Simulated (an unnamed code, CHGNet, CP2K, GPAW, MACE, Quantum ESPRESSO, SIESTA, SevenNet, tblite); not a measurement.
## CP2K runs on the unslipped end of a generalised stacking fault on (110) of a KCl-RbCl solid solution (80 atoms)

Aim: run the unslipped end of a generalised stacking fault on (110) of a KCl-RbCl solid solution (80 atoms) in CP2K and see how near its forces come to a plane-wave reference.

Method: the method is named at each step, in CP2K 2026.2.

## 1. Starting point

The cell holds 80 atoms: 13 Rb, 40 Cl and 27 K. Its edges and angles: a = 7.339 Å, b = 10.379 Å, c = 26.049 Å, α = 90.0°, β = 90.0°, γ = 90.0°. CsCl-type KCl lattice (a = 3.6697 Å, the value set for the mixture), cell with z along [110], 2 x 2 x 5 periods; the third cell vector is tilted by 0.000 of [001] and lengthened by 0.1 Å, so the stacking has no slip; displaced by a Gaussian of 0.01 Å; 13 of 40 K sites given to Rb at random (lattice constant by Vegard's rule between KCl and RbCl). Then every atom was moved at random, 0.03 Å r.m.s. a Cartesian component. The structure's axis is c.

The yardstick, on the same geometry:

```
method                                           : Kohn-Sham DFT, PBE, PAW, plane waves (unnamed code); cutoff 420 eV, Γ point, fermi-dirac smearing of 0.05 eV; PAW set soft_2
r.m.s. force component                           : 0.1321 eV/Å
longest force                                    : 0.5322 eV/Å
pressure                                         : 5.497 GPa
gap (highest filled to lowest empty level) : 5.507 eV
SCF cycles                                       : 7
time                                             : 34 s on 4 threads of Arm Neoverse V1, shared host
CPU time                                         : 2.2 min
```

## 2. PBE, DZVP-MOLOPT-SR, 600/50 Ry, diagonalisation

Method: Kohn-Sham DFT, PBE, GTH-PBE pseudopotentials, Gaussian and plane waves, DZVP-MOLOPT-SR-GTH, diagonalisation.

input.inp reads:

```
&GLOBAL
  PROJECT cell
  RUN_TYPE ENERGY_FORCE
  PRINT_LEVEL LOW
&END GLOBAL
&FORCE_EVAL
  METHOD QS
  STRESS_TENSOR ANALYTICAL
  &DFT
    BASIS_SET_FILE_NAME BASIS_MOLOPT
    POTENTIAL_FILE_NAME GTH_POTENTIALS
    &MGRID
      CUTOFF 600
      REL_CUTOFF 50
      NGRIDS 5
    &END MGRID
    &QS
      EPS_DEFAULT 1.0E-12
    &END QS
    &SCF
      SCF_GUESS ATOMIC
      EPS_SCF 1.0E-06
      MAX_SCF 200
      ADDED_MOS 52
      &DIAGONALIZATION
        ALGORITHM STANDARD
      &END DIAGONALIZATION
      &SMEAR ON
        METHOD FERMI_DIRAC
        ELECTRONIC_TEMPERATURE [K] 580
      &END SMEAR
      &MIXING
        METHOD BROYDEN_MIXING
        ALPHA 0.15
        NBROYDEN 8
      &END MIXING
      &PRINT
        &RESTART OFF
        &END RESTART
      &END PRINT
    &END SCF
    &XC
      &XC_FUNCTIONAL PBE
      &END XC_FUNCTIONAL
    &END XC
    &PRINT
      &MULLIKEN ON
      &END MULLIKEN
      &HIRSHFELD ON
        SHAPE_FUNCTION DENSITY
      &END HIRSHFELD
      &MO ON
        EIGENVALUES T
        OCCUPATION_NUMBERS T
        MO_INDEX_RANGE 309 332
        &EACH
          QS_SCF 0
        &END EACH
        ADD_LAST NUMERIC
      &END MO
    &END PRINT
  &END DFT
  &SUBSYS
    &CELL
      A 7.33940 0.00000 0.00000
      B 0.00000 10.37948 0.00000
      C 0.00000 0.00000 26.04870
    &END CELL
    &TOPOLOGY
      COORD_FILE_NAME structure.xyz
      COORD_FILE_FORMAT XYZ
    &END TOPOLOGY
    &KIND Rb
      BASIS_SET DZVP-MOLOPT-SR-GTH-q9
      POTENTIAL GTH-PBE-q9
    &END KIND
    &KIND Cl
      BASIS_SET DZVP-MOLOPT-SR-GTH-q7
      POTENTIAL GTH-PBE-q7
    &END KIND
    &KIND K
      BASIS_SET DZVP-MOLOPT-SR-GTH-q9
      POTENTIAL GTH-PBE-q9
    &END KIND
  &END SUBSYS
  &PRINT
    &FORCES ON
    &END FORCES
    &STRESS_TENSOR ON
    &END STRESS_TENSOR
  &END PRINT
&END FORCE_EVAL
```

structure.xyz reads:

```xyz
80

Rb 0.06539 0.01495 25.92497
Cl 1.83698 0.02439 2.56111
K 3.64687 0.02429 25.89814
Cl 5.53552 10.36869 2.61112
K 7.32112 5.20323 25.90726
Cl 1.79133 5.16109 2.55303
K 3.57267 5.19317 25.93018
Cl 5.51827 5.15891 2.57543
K 7.33089 2.57619 2.55355
Cl 1.87720 2.57037 5.18812
Rb 3.68276 2.58792 2.62701
Cl 5.50374 2.54619 5.15165
K 7.30674 10.36796 5.17327
Cl 1.82964 0.05387 7.74402
Rb 3.69091 0.01505 5.20609
Cl 5.47637 10.37242 7.77788
K 0.01945 7.74548 2.66504
Cl 1.81210 7.80402 5.21886
K 3.67374 7.85758 2.59002
Cl 5.53405 7.82685 5.19776
K 7.33147 5.24787 5.18083
Cl 1.85885 5.21226 7.79638
K 3.66838 5.23261 5.15374
Cl 5.55306 5.20230 7.85316
K 7.32237 2.53623 7.86983
Cl 1.86157 2.64832 10.35097
K 3.73854 2.61532 7.80836
Cl 5.47218 2.63525 10.40385
Rb 7.30571 10.33163 10.36738
Cl 1.86340 0.07131 12.97408
Rb 3.61282 0.02066 10.38223
Cl 5.50477 10.35623 12.96157
K 7.30652 7.81139 7.77111
Cl 1.75081 7.79727 10.38067
Rb 3.69509 7.71766 7.80237
Cl 5.52716 7.80506 10.35149
K 0.04316 5.21745 10.40072
Cl 1.79074 5.21133 12.93214
K 3.71352 5.16763 10.39604
Cl 5.46917 5.15009 12.92510
Rb 7.29580 2.58636 12.97850
Cl 1.87023 2.56954 15.58103
K 3.65341 2.64210 12.93683
Cl 5.50088 2.63172 15.53727
K 0.04851 10.28741 15.56618
Cl 1.84028 0.01899 18.17861
K 3.62713 0.04432 15.55811
Cl 5.51270 10.37657 18.16558
K 7.30094 7.77247 12.98163
Cl 1.87045 7.78679 15.54925
K 3.67748 7.79302 12.99023
Cl 5.52576 7.78523 15.60421
K 7.30072 5.14729 15.53284
Cl 1.82068 5.16649 18.10932
Rb 3.69025 5.18372 15.53388
Cl 5.55541 5.20697 18.15516
[... 20 atom lines left out ...]
K 7.31063 7.79893 23.32791
Cl 1.84006 7.80537 25.92653
Rb 3.71175 7.76053 23.31489
Cl 5.51204 7.77298 25.86454
```

Command:

```bash
$ OMP_NUM_THREADS=2 cp2k.psmp -i input.inp > output.txt
```

Numbers of over 12 decimals in the logs are rounded to 6 here.

What it wrote:

```text
CP2K| version string:                                       CP2K version 2026.2
 CP2K| Input file name                                                 input.inp
 GLOBAL| Basis set file name                                        BASIS_MOLOPT
 GLOBAL| Potential file name                                      GTH_POTENTIALS
 GLOBAL| Run type                                                   ENERGY_FORCE
 GLOBAL| Total number of message passing processes                             1
 GLOBAL| Number of threads for this process                                    2
 TOTAL NUMBERS AND MAXIMUM NUMBERS
  Total number of            - Atomic kinds:                                   3
                             - Atoms:                                         80
                             - Shell sets:                                    80
                             - Shells:                                       440
                             - Primitive Cartesian functions:                413
                             - Cartesian basis functions:                   1160
                             - Spherical basis functions:                   1080
  Maximum angular momentum of- Orbital basis functions:                        2
                             - Local part of the GTH pseudopotential:          2
                             - Non-local part of the GTH pseudopotential:      3
 SCF PARAMETERS         Density guess:                                    ATOMIC
                        max_scf:                                             200
                        eps_scf:                                        1.00E-06
                        added MOs                                        52    0
                        Mixing method:                            BROYDEN_MIXING
                                                charge density mixing in g-space
                        Smear method:                                FERMI_DIRAC
                        Electronic temperature [K]:                        580.0
                        Electronic temperature [a.u.]:                  1.84E-03
                        Accuracy threshold:                             1.00E-10
 Extrapolation method: initial_guess
 Number of electrons:                                                        640
 Number of occupied orbitals:                                                320
 Number of molecular orbitals:                                               372
 Number of orbital functions:                                               1080
 Number of independent orbital functions:                                   1080
 SCF WAVEFUNCTION OPTIMIZATION
  Step     Update method      Convergence         Total energy    Change
     1 NoMix/Diag. 0.15E+00    0.93835173     -1684.0930523317 -1.68E+03
     2 Broy./Diag. 0.15E+00    0.02673759     -1658.0642624138  2.60E+01
     3 Broy./Diag. 0.15E+00    0.08251597     -1670.7409365573 -1.27E+01
     4 Broy./Diag. 0.15E+00    0.00207331     -1679.6840726899 -8.94E+00
[...]
20 Broy./Diag. 0.15E+00    0.00000127     -1680.3104048935  3.94E-06
    21 Broy./Diag. 0.15E+00    0.00000043     -1680.3104413557 -3.65E-05
  *** SCF run converged in    21 steps ***
  Electronic density on regular grids:       -640.0000000000        0.0000000000
  Core density on regular grids:              639.9999999995       -0.0000000005
  Total charge density on r-space grids:       -0.0000000005
  Total charge density g-space grids:          -0.0000000005
  Overlap energy of the core charge distribution:               0.000000
  Self energy of the core charge distribution:              -3497.119936
  Core Hamiltonian energy:                                    816.672867
  Hartree energy:                                            1286.932179
  Exchange-correlation energy:                               -286.795551
  Electronic entropic energy:                                  -0.000000
  Fermi energy:                                                 0.236228
  Total energy:                                             -1680.310441
  Total energy (extrapolated to T->0):                      -1680.310441
 MO| EIGENVALUES AND OCCUPATION NUMBERS
 MO|
 MO|  Index      Eigenvalue [a.u.]        Eigenvalue [eV]             Occupation
 MO|    309               0.083426               2.270149               2.000000
 MO|    310               0.084226               2.291894               2.000000
 MO|    311               0.084606               2.302251               2.000000
[...]
MO|    331               0.328464               8.937970               0.000000
 MO|    332               0.329210               8.958252               0.000000
 MO| Sum:                                                             640.000000
 MO| E(Fermi):            0.236228 a.u.          6.428086 eV
 MO| Band gap:            0.202684 a.u.          5.515303 eV
 !-----------------------------------------------------------------------------!
                     Mulliken Population Analysis
 #  Atom  Element  Kind  Atomic population                           Net charge
       1     Rb       1          8.550302                              0.449698
       2     Cl       2          7.526721                             -0.526721
       3     K        3          8.432962                              0.567038
[...]
79     Rb       1          8.525598                              0.474402
      80     Cl       2          7.532077                             -0.532077
 # Total charge                            640.000000                 -0.000000
 !-----------------------------------------------------------------------------!
 !-----------------------------------------------------------------------------!
                           Hirshfeld Charges
  #Atom  Element  Kind  Ref Charge     Population                    Net charge
      1       Rb     1       9.000          8.753                         0.247
      2       Cl     2       7.000          7.234                        -0.234
      3       K      3       9.000          8.762                         0.238
[...]
79       Rb     1       9.000          8.762                         0.238
     80       Cl     2       7.000          7.241                        -0.241
  Total Charge                                                            0.000
 !-----------------------------------------------------------------------------!
 ENERGY| Total FORCE_EVAL ( QS ) energy [hartree]          -1680.310450
 FORCES| Atomic forces [hartree/bohr]
 FORCES|   Atom     x               y               z               |f|
 FORCES|      1 -4.24998747E-03 -1.01150856E-03  2.41827199E-03   4.99335383E-03
 FORCES|      2 -1.53809151E-03 -3.99802001E-03 -1.40625764E-03   4.50859735E-03
 FORCES|      3  2.49979804E-03 -3.72217299E-04  1.88725542E-03   3.15424618E-03
[...]
FORCES|     79 -3.52248138E-03  4.11411429E-04  1.13682304E-03   3.72417791E-03
 FORCES|     80 -4.24967294E-05 -1.22885367E-03  8.32287283E-03   8.41320982E-03
 FORCES| Sum    -1.26083709E-05 -2.42576405E-06 -3.50362855E-06
 FORCES| Total atomic force                                       1.33090481E-05
 STRESS| Analytical stress tensor [bar]
 STRESS|                        x                   y                   z
 STRESS|      x        7.45794002401E+04   4.05205807648E+01   2.41154397881E+02
 STRESS|      y        4.05205807648E+01   5.11839575024E+04  -8.96317347066E+01
 STRESS|      z        2.41154397881E+02  -8.96317347066E+01   4.71384927528E+04
 STRESS| 1/3 Trace                                             5.76339501651E+04
```

Banners, paths, timers and routine set-up lines are dropped from the logs unmarked, and long logs keep their key lines alone; longer cuts are marked.

Compared with the plane-wave run:

| Quantity | Value |
| --- | --- |
| r.m.s. force component | 0.1425 eV/Å |
| r.m.s. difference of force components | 10.84 meV/Å |
| longest difference of force vectors | 38.55 meV/Å |
| force difference over r.m.s. force | 8.208 % |
| slope of forces against the reference's | 1.079 |
| correlation of force components | 0.9998 |
| gap (highest filled to lowest empty level) | 5.515 eV |
| gap difference | 0.0081 eV |
| pressure | 5.763 GPa |
| pressure difference | 0.266 GPa |

Length of the force difference by element (eV/Å):

| element | atoms | mean | most |
| --- | --- | --- | --- |
| Cl | 40 | 0.019 | 0.038 |
| K | 27 | 0.012 | 0.026 |
| Rb | 13 | 0.019 | 0.039 |

Levels nearest the highest filled one (eV from it): -0.20, -0.18, -0.17, -0.15, -0.14, -0.12, -0.11, -0.09, -0.08, -0.08, -0.06, 0.00, 5.52, 6.00, 6.09, 6.11, 6.20, 6.24, 6.24, 6.29, 6.36, 6.38, 6.47, 6.49.

The surroundings of Cl12, which bears the longest force, nearest first, numbered as they follow in the input and with coordinates relative to it.

| atom | x | y | z | distance (Å) | bonds | Hirshfeld charge (e) | Fx | Fy | Fz (eV/Å) |
| --- | --- | --- | --- | --- | --- | --- | --- | --- | --- |
| Cl12 | 0.00 | 0.00 | 0.00 | 0.00 | 8 | -0.23 | 0.344 | 0.354 | 0.285 |
| Rb11 | -1.82 | 0.04 | -2.52 | 3.11 | 8 | 0.24 | -0.033 | 0.019 | -0.327 |
| Rb15 | -1.81 | -2.53 | 0.05 | 3.11 | 8 | 0.24 | -0.147 | -0.069 | -0.067 |
| K13 | 1.80 | -2.56 | 0.02 | 3.13 | 8 | 0.22 | 0.143 | 0.132 | 0.013 |
| K9 | 1.83 | 0.03 | -2.60 | 3.18 | 8 | 0.23 | 0.031 | 0.040 | -0.011 |
| K27 | -1.77 | 0.07 | 2.66 | 3.19 | 8 | 0.23 | -0.146 | 0.053 | -0.124 |
| K23 | -1.84 | 2.69 | 0.00 | 3.25 | 8 | 0.24 | -0.008 | -0.113 | 0.030 |
| K21 | 1.83 | 2.70 | 0.03 | 3.26 | 8 | 0.23 | 0.035 | -0.253 | 0.075 |
| K25 | 1.82 | -0.01 | 2.72 | 3.27 | 8 | 0.23 | 0.092 | 0.165 | -0.217 |

Forces lie 8.2 % from the reference's.

## 3. PBE, TZV2P-UZH, 600/50 Ry, diagonalisation

Method: Kohn-Sham DFT, PBE, GTH-PBE pseudopotentials, Gaussian and plane waves, TZV2P-MOLOPT (UZH set), diagonalisation.

Edit input.inp of step 2 so:

```diff
@@ -9,4 +9,4 @@
   &DFT
-    BASIS_SET_FILE_NAME BASIS_MOLOPT
-    POTENTIAL_FILE_NAME GTH_POTENTIALS
+    BASIS_SET_FILE_NAME BASIS_MOLOPT_UZH
+    POTENTIAL_FILE_NAME POTENTIAL_UZH
     &MGRID
@@ -68,8 +68,32 @@
     &END CELL
-    &TOPOLOGY
-      COORD_FILE_NAME structure.xyz
-      COORD_FILE_FORMAT XYZ
-    &END TOPOLOGY
+    &COORD
+      SCALED
+      Rb 0.00891 0.00144 0.99525
+      Cl 0.25029 0.00235 0.09832
+      K 0.49689 0.00234 0.99422
+      Cl 0.75422 0.99896 0.10024
+      K 0.99751 0.50130 0.99457
+      Cl 0.24407 0.49724 0.09801
+      K 0.48678 0.50033 0.99545
+      Cl 0.75187 0.49703 0.09887
+      K 0.99884 0.24820 0.09803
+      Cl 0.25577 0.24764 0.19917
+      Rb 0.50178 0.24933 0.10085
+      Cl 0.74989 0.24531 0.19777
+      K 0.99555 0.99889 0.19860
+      Cl 0.24929 0.00519 0.29729
+      Rb 0.50289 0.00145 0.19986
+      Cl 0.74616 0.99932 0.29859
+      K 0.00265 0.74623 0.10231
+      Cl 0.24690 0.75187 0.20035
+      K 0.50055 0.75703 0.09943
+      Cl 0.75402 0.75407 0.19954
+[... 56 atom lines left out ...]
+      K 0.99608 0.75138 0.89555
+      Cl 0.25071 0.75200 0.99531
+      Rb 0.50573 0.74768 0.89505
+      Cl 0.75102 0.74888 0.99293
+    &END COORD
     &KIND Rb
-      BASIS_SET DZVP-MOLOPT-SR-GTH-q9
+      BASIS_SET TZV2P-MOLOPT-PBE-GTH-q9
       POTENTIAL GTH-PBE-q9
@@ -77,3 +101,3 @@
     &KIND Cl
-      BASIS_SET DZVP-MOLOPT-SR-GTH-q7
+      BASIS_SET TZV2P-MOLOPT-PBE-GTH-q7
       POTENTIAL GTH-PBE-q7
@@ -81,3 +105,3 @@
     &KIND K
-      BASIS_SET DZVP-MOLOPT-SR-GTH-q9
+      BASIS_SET TZV2P-MOLOPT-PBE-GTH-q9
       POTENTIAL GTH-PBE-q9
```

What it wrote:

```text
CP2K| version string:                                       CP2K version 2026.2
 CP2K| Input file name                                                 input.inp
 GLOBAL| Basis set file name                                    BASIS_MOLOPT_UZH
 GLOBAL| Potential file name                                       POTENTIAL_UZH
 GLOBAL| Run type                                                   ENERGY_FORCE
 GLOBAL| Total number of message passing processes                             1
 GLOBAL| Number of threads for this process                                    2
 TOTAL NUMBERS AND MAXIMUM NUMBERS
  Total number of            - Atomic kinds:                                   3
                             - Atoms:                                         80
[... lines left out ...]
                        Smear method:                                FERMI_DIRAC
[... lines left out ...]
 Number of electrons:                                                        640
[... lines left out ...]
  Step     Update method    Convergence         Total energy    Change
[... lines left out ...]
  *** SCF run converged in    21 steps ***
[... lines left out ...]
  Fermi energy:                                                 0.235151
  Total energy:                                             -1680.062398
  Total energy (extrapolated to T->0):                      -1680.062398
[... lines left out ...]
 MO| E(Fermi):            0.235151 a.u.          6.398784 eV
[... lines left out ...]
 !-----------------------------------------------------------------------------!
 !-----------------------------------------------------------------------------!
                           Hirshfeld Charges
  #Atom  Element  Kind  Ref Charge     Population                    Net charge
      1       Rb     1       9.000          8.751                         0.249
      2       Cl     2       7.000          7.242                        -0.242
      3       K      3       9.000          8.753                         0.247
[...]
79       Rb     1       9.000          8.758                         0.242
     80       Cl     2       7.000          7.248                        -0.248
  Total Charge                                                           -0.000
 !-----------------------------------------------------------------------------!
 ENERGY| Total FORCE_EVAL ( QS ) energy [hartree]          -1680.062429
 FORCES| Atomic forces [hartree/bohr]
 FORCES|   Atom     x               y               z               |f|
 FORCES|      1 -4.13465966E-03 -9.54748623E-04  2.32800580E-03   4.84009984E-03
 FORCES|      2 -1.53309072E-03 -3.95817973E-03 -1.40925631E-03   4.47253365E-03
 FORCES|      3  2.42438852E-03 -3.39758763E-04  1.78526452E-03   3.02989523E-03
[...]
FORCES|     79 -3.41823353E-03  3.98317840E-04  1.10349570E-03   3.61395632E-03
 FORCES|     80 -2.51084370E-05 -1.26521361E-03  8.19769507E-03   8.29479357E-03
 FORCES| Sum    -1.67133436E-05 -3.80898476E-06 -1.59365359E-05
 FORCES| Total atomic force                                       2.34054993E-05
 STRESS| Analytical stress tensor [bar]
 STRESS|                        x                   y                   z
 STRESS|      x        7.30593028243E+04   3.79863370564E+01   2.34086509206E+02
 STRESS|      y        3.79863370564E+01   5.05218204849E+04  -6.92358470021E+01
 STRESS|      z        2.34086509206E+02  -6.92358470021E+01   4.65985154618E+04
 STRESS| 1/3 Trace                                             5.67265462570E+04
```

Compared with the plane-wave run:

| Quantity | Value |
| --- | --- |
| r.m.s. force component | 0.14 eV/Å |
| r.m.s. difference of force components | 8.845 meV/Å |
| longest difference of force vectors | 31.43 meV/Å |
| force difference over r.m.s. force | 6.695 % |
| slope of forces against the reference's | 1.059 |
| correlation of force components | 0.9996 |
| gap (highest filled to lowest empty level) | 5.491 eV |
| gap difference | -0.0161 eV |
| pressure | 5.673 GPa |
| pressure difference | 0.1753 GPa |

Against the first run (8.2 %), the force difference from the reference is 6.7 %, with 2080 basis functions against 1080; this set comes with other potentials too, so the change isn't the basis's alone.

(Continued in part 2 of 2.)

[Also dropped from logs without a mark: logging warnings of Python, and SIESTA's first energy breakdown and zero terms.]

[Logs are printed without paths, hosts, clocks, repeated set-up lines and the standing remarks that a program may print on its own settings, such as how far it seeks lower states.]

[Hosts, paths, dates, database ids (printed as entryN), source tags and the programs' standing remarks are cut or masked in the printed files.]

[This study's Quantum ESPRESSO runs used version 7.5.]
